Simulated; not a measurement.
## What SnPt (model cell, started as CsCl type) distorts into

Which phase does SnPt (model cell, started as CsCl type) fall into along its unstable mode, and how much energy does it gain?

Main program and level: unnamed code; DFT PBE, scalar-relativistic, plane waves, PAW.

Most raw output is cut from this account.

The structure was built from a prototype and need not be the compound's stable phase.

### Step 1. Set-up

It takes space group Pm-3m (No. 221, cubic). The conventional cell has a = 3.381 Å, b = 3.381 Å, c = 3.381 Å, α = 90.00°, β = 90.00°, γ = 90.00°. Pt has 8 Sn at 2.93 Å nearest. Sn has 8 Pt at 2.93 Å nearest. Farther neighbours are not listed.

### Step 2. Response at finite wavevector

The cell comes from relaxations at this level that are not shown. Stability and thermal properties need the whole zone. Linear response on a 4×4×4 q mesh gives force constants as far as a supercell of that size would.

input.yaml

```yaml
crystal:
  lattice:
    - [3.3808514485, 0.0, 0.0]
    - [0.0, 3.3808514485, 0.0]
    - [0.0, 0.0, 3.3808514485]
  atoms:
    - { symbol: Pt, position: [0.0, 0.0, 0.0] }
    - { symbol: Sn, position: [0.5, 0.5, 0.5] }
kpoints:
  mp_grid: { grid: [12, 12, 12] }
hamiltonian:
  xc: pbe
scf:
  occupations: { method: methfessel_paxton, width: 0.15 }
output:
  eigenvalues: true
phonons:
  method: dfpt
  qmesh: [4, 4, 4]
  temperatures: { t_max: 1000, t_step: 50 }
  qpath:
    path:
      - [[0.0, 0.0, 0.0], [0.0, 0.5, 0.0], [0.5, 0.5, 0.0], [0.0, 0.0, 0.0], [0.5, 0.5, 0.5], [0.0, 0.5, 0.0]]
      - [[0.5, 0.5, 0.5], [0.5, 0.5, 0.0]]
    npoints: 10
```

On the command line:

```bash
$ dft run input.yaml --threads 4 --pin off --max-ram 7168MiB --backend cpu --events-out ev --progress --plain --runs-dir out
```

It took 7.3 min on 4 threads of Intel Xeon Platinum 8259CL at 2.50GHz (Skylake/Cascade Lake), shared host; peak memory 2.1 GiB; 20 min of CPU time.

Numbers from this step:

```yaml
volume_per_atom: 19.32 Å³
gap_on_the_k_mesh: 0 eV
sum_rule_residual_before_enforcement: 1.65e-4 eV/Å²
lowest_frequency_on_the_path: -44.95 cm⁻¹
point_group: m-3m
highest_frequency_on_the_path_or_at_a_solved_wavevector: 156 cm⁻¹
highest_optical_mode_at_the_zone_centre_no_lo_to_term: 72.75 cm⁻¹
lowest_optical_zone_centre_mode: 72.75 cm⁻¹
lowest_mode_on_the_q_mesh_acoustic_modes_at_gamma_apart: -44.95 cm⁻¹
```

Frequencies (cm⁻¹) solved at each irreducible wavevector; negative means imaginary. Frequencies by wavevector, by row:

```tsv
q in reciprocal lattice units	star	mode 1	mode 2	mode 3	mode 4	mode 5	mode 6
0 0 0	1	0	0	0	72.8	72.8	72.8
0 0 0.25	6	20.3	20.3	39	76.7	76.7	116.5
0 0 -0.5	3	39.2	44.7	44.7	71.3	71.3	155.9
0 0.25 0.25	12	11.2	26.3	40.4	69.7	106.6	121.3
0 0.25 -0.5	12	-32.7	37.5	43.5	63	110.2	143.9
0 -0.5 -0.5	3	-45	-45	-12.3	53.4	131.6	131.6
0.25 0.25 0.25	8	12.9	31.1	31.1	109.8	109.8	118.8
0.25 0.25 -0.5	12	-38.3	16.5	53.2	102.6	108.2	135.2
0.25 -0.5 -0.5	6	23.5	23.5	45.1	96.2	131.5	131.5
-0.5 -0.5 -0.5	1	59.3	59.3	59.3	121.5	121.5	121.5
```

Interpolated from a 4×4×4 q mesh. The phonon branches at the labelled points (cm⁻¹):

```tsv
point	branch 1	branch 2	branch 3	branch 4	branch 5	branch 6
Γ	0	0	0	73	73	73
halfway	20	20	39	77	77	116
X	39	45	45	71	71	156
halfway	-33	38	44	63	110	144
M	-45	-45	-12	53	132	132
halfway	11	26	40	70	107	121
Γ	0	0	0	73	73	73
halfway	13	31	31	110	110	119
R	59	59	59	122	122	122
halfway	-38	16	53	103	108	135
X	39	45	45	71	71	156
jump to R	59	59	59	122	122	122
halfway	24	24	45	96	132	132
M	-45	-45	-12	53	132	132
```

Symmetry leaves 10 wavevectors to solve. The lowest mode among them, the acoustic zeros apart, lies at q = (0, -0.5, -0.5) and is imaginary, 45.0i cm⁻¹, so the energy falls along it.

### Step 3. The mode frozen in, largest atomic shift 0 Å

The mode followed lies at q = (0, -0.5, -0.5) with frequency 45.0i cm⁻¹ and is 2-fold degenerate, the softest among the wavevectors solved. At small amplitude the distorted cell has space group no. 10 by a symmetry search on the positions. The undistorted cell that holds it gives the zero of energy on the same k mesh.

System of this step: SnPt (model cell, started as CsCl type). It takes space group Pm-3m (No. 221, cubic). Conventional cell: a = 3.381 Å, b = 3.381 Å, c = 3.381 Å, α = 90.00°, β = 90.00°, γ = 90.00°. Pt has 8 Sn at 2.93 Å nearest. Nearest to Sn lie 8 Pt at 2.93 Å. Farther neighbours are not listed.

input.yaml

```yaml
crystal:
  lattice:
    - [-3.3808514485, 0.0, 0.0]
    - [0.0, -3.3808514485, -3.3808514485]
    - [0.0, -3.3808514485, 3.3808514485]
  atoms:
    - { symbol: Pt, position: [0.0, 0.5, 0.5] }
    - { symbol: Pt, position: [0.0, 1.0, 1.0] }
    - { symbol: Sn, position: [0.5, 0.0, 0.5] }
    - { symbol: Sn, position: [0.5, 0.5, 0.0] }
kpoints:
  mp_grid: { grid: [12, 8, 8] }
hamiltonian:
  xc: pbe
scf:
  occupations: { method: methfessel_paxton, width: 0.15 }
output:
  forces: true
  stress: true
  eigenvalues: true
```

Run time: 4.4 s. Hardware: 4 threads; peak memory 0.56 GiB; 13 s of CPU time.

This step gave:

```yaml
pressure: -0.06039 GPa
energy_from_the_undistorted_cell: 0 meV/atom
```

The run ends at a pressure of -0.06 GPa.

### Step 4. The mode frozen in, largest atomic shift 0.22 Å

The atoms are moved along the unstable eigenvector, the largest shift by 0.22 Å, with the cell fixed.

input.yaml, the sections that differ from step 3:

```yaml
crystal:
  lattice:
    - [-3.3808514485, 0.0, 0.0]
    - [0.0, -3.3808514485, -3.3808514485]
    - [0.0, -3.3808514485, 3.3808514485]
  atoms:
    - { symbol: Pt, position: [0.0, 0.4978869572, 0.4540354332] }
    - { symbol: Pt, position: [0.0, 1.0021130428, 1.0459645668] }
    - { symbol: Sn, position: [0.5, -0.0010840794, 0.5235817471] }
    - { symbol: Sn, position: [0.5, 0.5010840794, -0.0235817471] }
# kpoints, hamiltonian, scf, output: as in step 3
```

The job ended after 9.9 s (4 threads; peak memory 0.8 GiB).

This step gave:

| Quantity | Value |
| --- | --- |
| pressure | 0.7759 GPa |
| energy from the undistorted cell | -7.931 meV/atom |

The energy, extrapolated to zero smearing, is -7.93 meV/atom against the undistorted cell.

The run ends at a pressure of 0.78 GPa, with forces up to 0.020 eV/Å.

### Step 5. Energy along the mode, all amplitudes (two of the runs are shown above)

An imaginary frequency means negative curvature, so the energy should fall and then rise again as anharmonic terms take over.

This step gave:

| Quantity | Value |
| --- | --- |
| depth at the lowest point sampled | 7.931 meV/atom |
| largest atomic shift at that point | 0.22 Å |

The energy from the parent by largest atomic shift:

```tsv
largest atomic shift (Å)	energy from the parent (meV/atom)
0.000	0
0.040	-0.732
0.080	-2.52
0.140	-5.77
0.220	-7.93
0.320	-1.67
0.450	33.3
```

Displacement at unit largest shift by atom:

```tsv
atom	x (Å)	y (Å)	z (Å)	size
Pt1	0.00	0.74	-0.67	1.00
Pt2	0.00	-0.74	0.67	1.00
Sn3	0.00	-0.35	0.38	0.51
Sn4	0.00	0.35	-0.38	0.51
```

The lowest of the steps tried is at 0.22 Å, 7.93 meV/atom below the parent; the bottom of the well need not coincide with a step.

### Step 6. Relaxation from the frozen mode

Starting from the lowest point found, all atoms and the cell are let go, so that strain and other modes of the same symmetry can join in.

input.yaml: that of step 4 with these lines changed.

```diff
@@ -20 +20,6 @@
   eigenvalues: true
+relax:
+  adjacent_minimum: "off"
+  f_tol: 0.002
+  max_steps: 120
+  cell: { stress_tol: 0.03 }
```

Wall time 2.6 min (4 threads); peak memory 0.87 GiB.

Relaxation path:

```tsv
step	energy less that of the first step (eV)	largest force component (eV/Å)	pressure (GPa)	volume (Å³)
1	0.0000	0.0199	0.78	77.29
2	-0.0107	0.0279	-1.39	78.66
3	-0.0155	0.0405	-0.12	77.74
4	-0.0161	0.0079	0.02	77.66
5	-0.0161	0.0056	0.00	77.67
6	-0.0161	0.0020	0.00	77.66
7	-0.0162	0.0039	0.00	77.66
8	-0.0162	0.0004	-0.01	77.71
9	-0.0162	0.0020	0.04	77.77
10	-0.0162	0.0083	-0.07	77.81
11	-0.0162	0.0060	-0.02	77.81
12	-0.0162	0.0093	0.06	77.71
13	-0.0162	0.0091	-0.02	77.78
14	-0.0162	0.0004	0.00	77.79
15*	-0.0166	0.0002	0.00	77.79
```

Relaxation steps marked * repeat the geometry before them on a plane-wave basis chosen anew for their cell, so energy and pressure can jump there. Relaxation steps 10, 12, 13 were tried and not accepted.

The run keeps the 4 symmetry operations that it works with, so distortions that break them were not tested.

```tsv
cell as run	before	after	change
a (Å)	3.381	3.304	-2.3 %
b (Å)	4.781	4.780	-0.0 %
c (Å)	4.781	4.925	+3.0 %
volume (Å³/atom)	19.32	19.45	+0.7 %
```

The atoms that moved most (Å, as changes of fractional coordinates times the final cell):

```tsv
atom	dx	dy	dz	length
Pt1	0.000	0.005	-0.020	0.021
Pt2	0.000	-0.005	0.020	0.021
Sn4	0.000	0.007	0.000	0.007
Sn3	0.000	-0.007	0.000	0.007
```

Numbers from this step:

```yaml
pressure: -0.004399 GPa
volume_per_atom: 19.45 Å³
```

The distorted start has space group P2/m; the relaxation ends in Pmma.

### Step 7. Modes of the new phase, k-mesh 12×8×8

A relaxed structure may still be a saddle point, so its zone-centre modes are computed. No field response is asked, since the mesh shows no gap.

input.yaml, the sections that differ from step 6:

```yaml
crystal:
  lattice:
    - [-3.3040771976, 0.0, 0.0]
    - [0.0, -3.3799943767, -3.3800975387]
    - [0.0, -3.4826874269, 3.482790589]
  atoms:
    - { symbol: Pt, position: [0.0, 0.5000116902, 0.4504043196] }
    - { symbol: Pt, position: [0.0, 0.9999883098, 1.0495956804] }
    - { symbol: Sn, position: [0.5, 3.7205e-06, 0.5246418939] }
    - { symbol: Sn, position: [0.5, 0.4999962795, -0.0246418939] }
output:
  eigenvalues: true
phonons:
  method: dfpt
# kpoints, hamiltonian, scf: as in step 6
# relax: removed
```

It took 2.2 min on 4 threads; peak memory 2.4 GiB.

Numbers from this step:

```
sum-rule residual before enforcement                    : 7.02e-5 eV/Å²
point group                                             : 2/m
highest optical mode at the zone centre (no LO-TO term) : 129.3 cm⁻¹
lowest optical zone-centre mode                         : 17.82 cm⁻¹
```

Patterns of degenerate modes are one choice out of their space. Modes at Γ, with each element's share of the kinetic energy:

```tsv
mode	frequency (cm⁻¹)	symmetry	Pt %	Sn %
1	0.0	acoustic	62	38
2	0.0	acoustic	62	38
3	0.0	acoustic	62	38
4	17.8	Bg	100	0
5	46.4	Ag	83	17
6	49.5	not assigned	0	100
7	49.7	not assigned	89	11
8	71.7	not assigned	38	62
9	72.1	not assigned	38	62
10	77.7	Bu	38	62
11	128.4	not assigned	11	89
12	129.3	not assigned	17	83
```

Displacements in mode 4 (17.8 cm⁻¹), the largest set to 1:
```
Pt1  1.00  0.00  0.00
Pt2 -1.00  0.00  0.00
Sn3 -0.01  0.00  0.00
Sn4  0.01  0.00  0.00
```

Displacements in mode 6 (49.5 cm⁻¹), the largest set to 1:
```
Pt1  0.00  0.00  0.00
Pt2  0.00  0.00  0.00
Sn3  1.00  0.00  0.00
Sn4 -1.00  0.00  0.00
```

Before it was imposed, the acoustic sum rule was missed by 7.0e-5 eV/Å². Small misses are needed for a sound result but don't prove that mesh and cutoff are converged. The lowest optical mode is real, 17.8 cm⁻¹.

### Step 8. What came out

```
unstable mode of the parent                                                      : q = (0, -0.5, -0.5), 45i cm⁻¹
depth at the lowest point sampled                                                : 7.93 meV/atom
largest atomic shift at that point                                               : 0.22 Å
space group reached (within 0.01 Å)                                              : Pmma
energy gained over the parent (first relaxation, on the mesh of the frozen mode) : 12.2 meV/atom
volume per atom, phase reached                                                   : 19.4 Å³
lowest optical zone-centre mode, phase reached                                   : 17.8 cm⁻¹
highest optical mode at the zone centre (no LO-TO term), phase reached           : 129 cm⁻¹
```

**Reading.** Along this mode the structure falls into Pmma, 12.2 meV/atom below the parent. At the parent's cell the well is 7.931 meV/atom deep on the steps tried, with its lowest point at a shift of 0.22 Å. Relaxing atoms and cell changes the gain by +4.23 meV/atom against the lowest step (energies at zero smearing). The new phase has no imaginary mode at the zone centre of its cell; other wavevectors were not checked. Of the 4 patterns followed to their end from this parent, this one ends 22.8 meV/atom above the lowest, Cmcm. Each path keeps the symmetry of its pattern, so a lower phase may lie along a pattern not tried. With no gap, or one that is small against the smearing, the frequencies hang on the k mesh and the smearing, most of all near Kohn anomalies. Spin-orbit coupling is left out, which can matter for the heavy elements here. The starting cell was built on a prototype and not taken from a measurement, so the phase need not exist.

[Logs are printed without paths, hosts, clocks, repeated set-up lines and the standing remarks that a program may print on its own settings, such as how far it seeks lower states.]

[Hosts, paths, dates, database ids (printed as entryN), source tags and the programs' standing remarks are cut or masked in the printed files.]
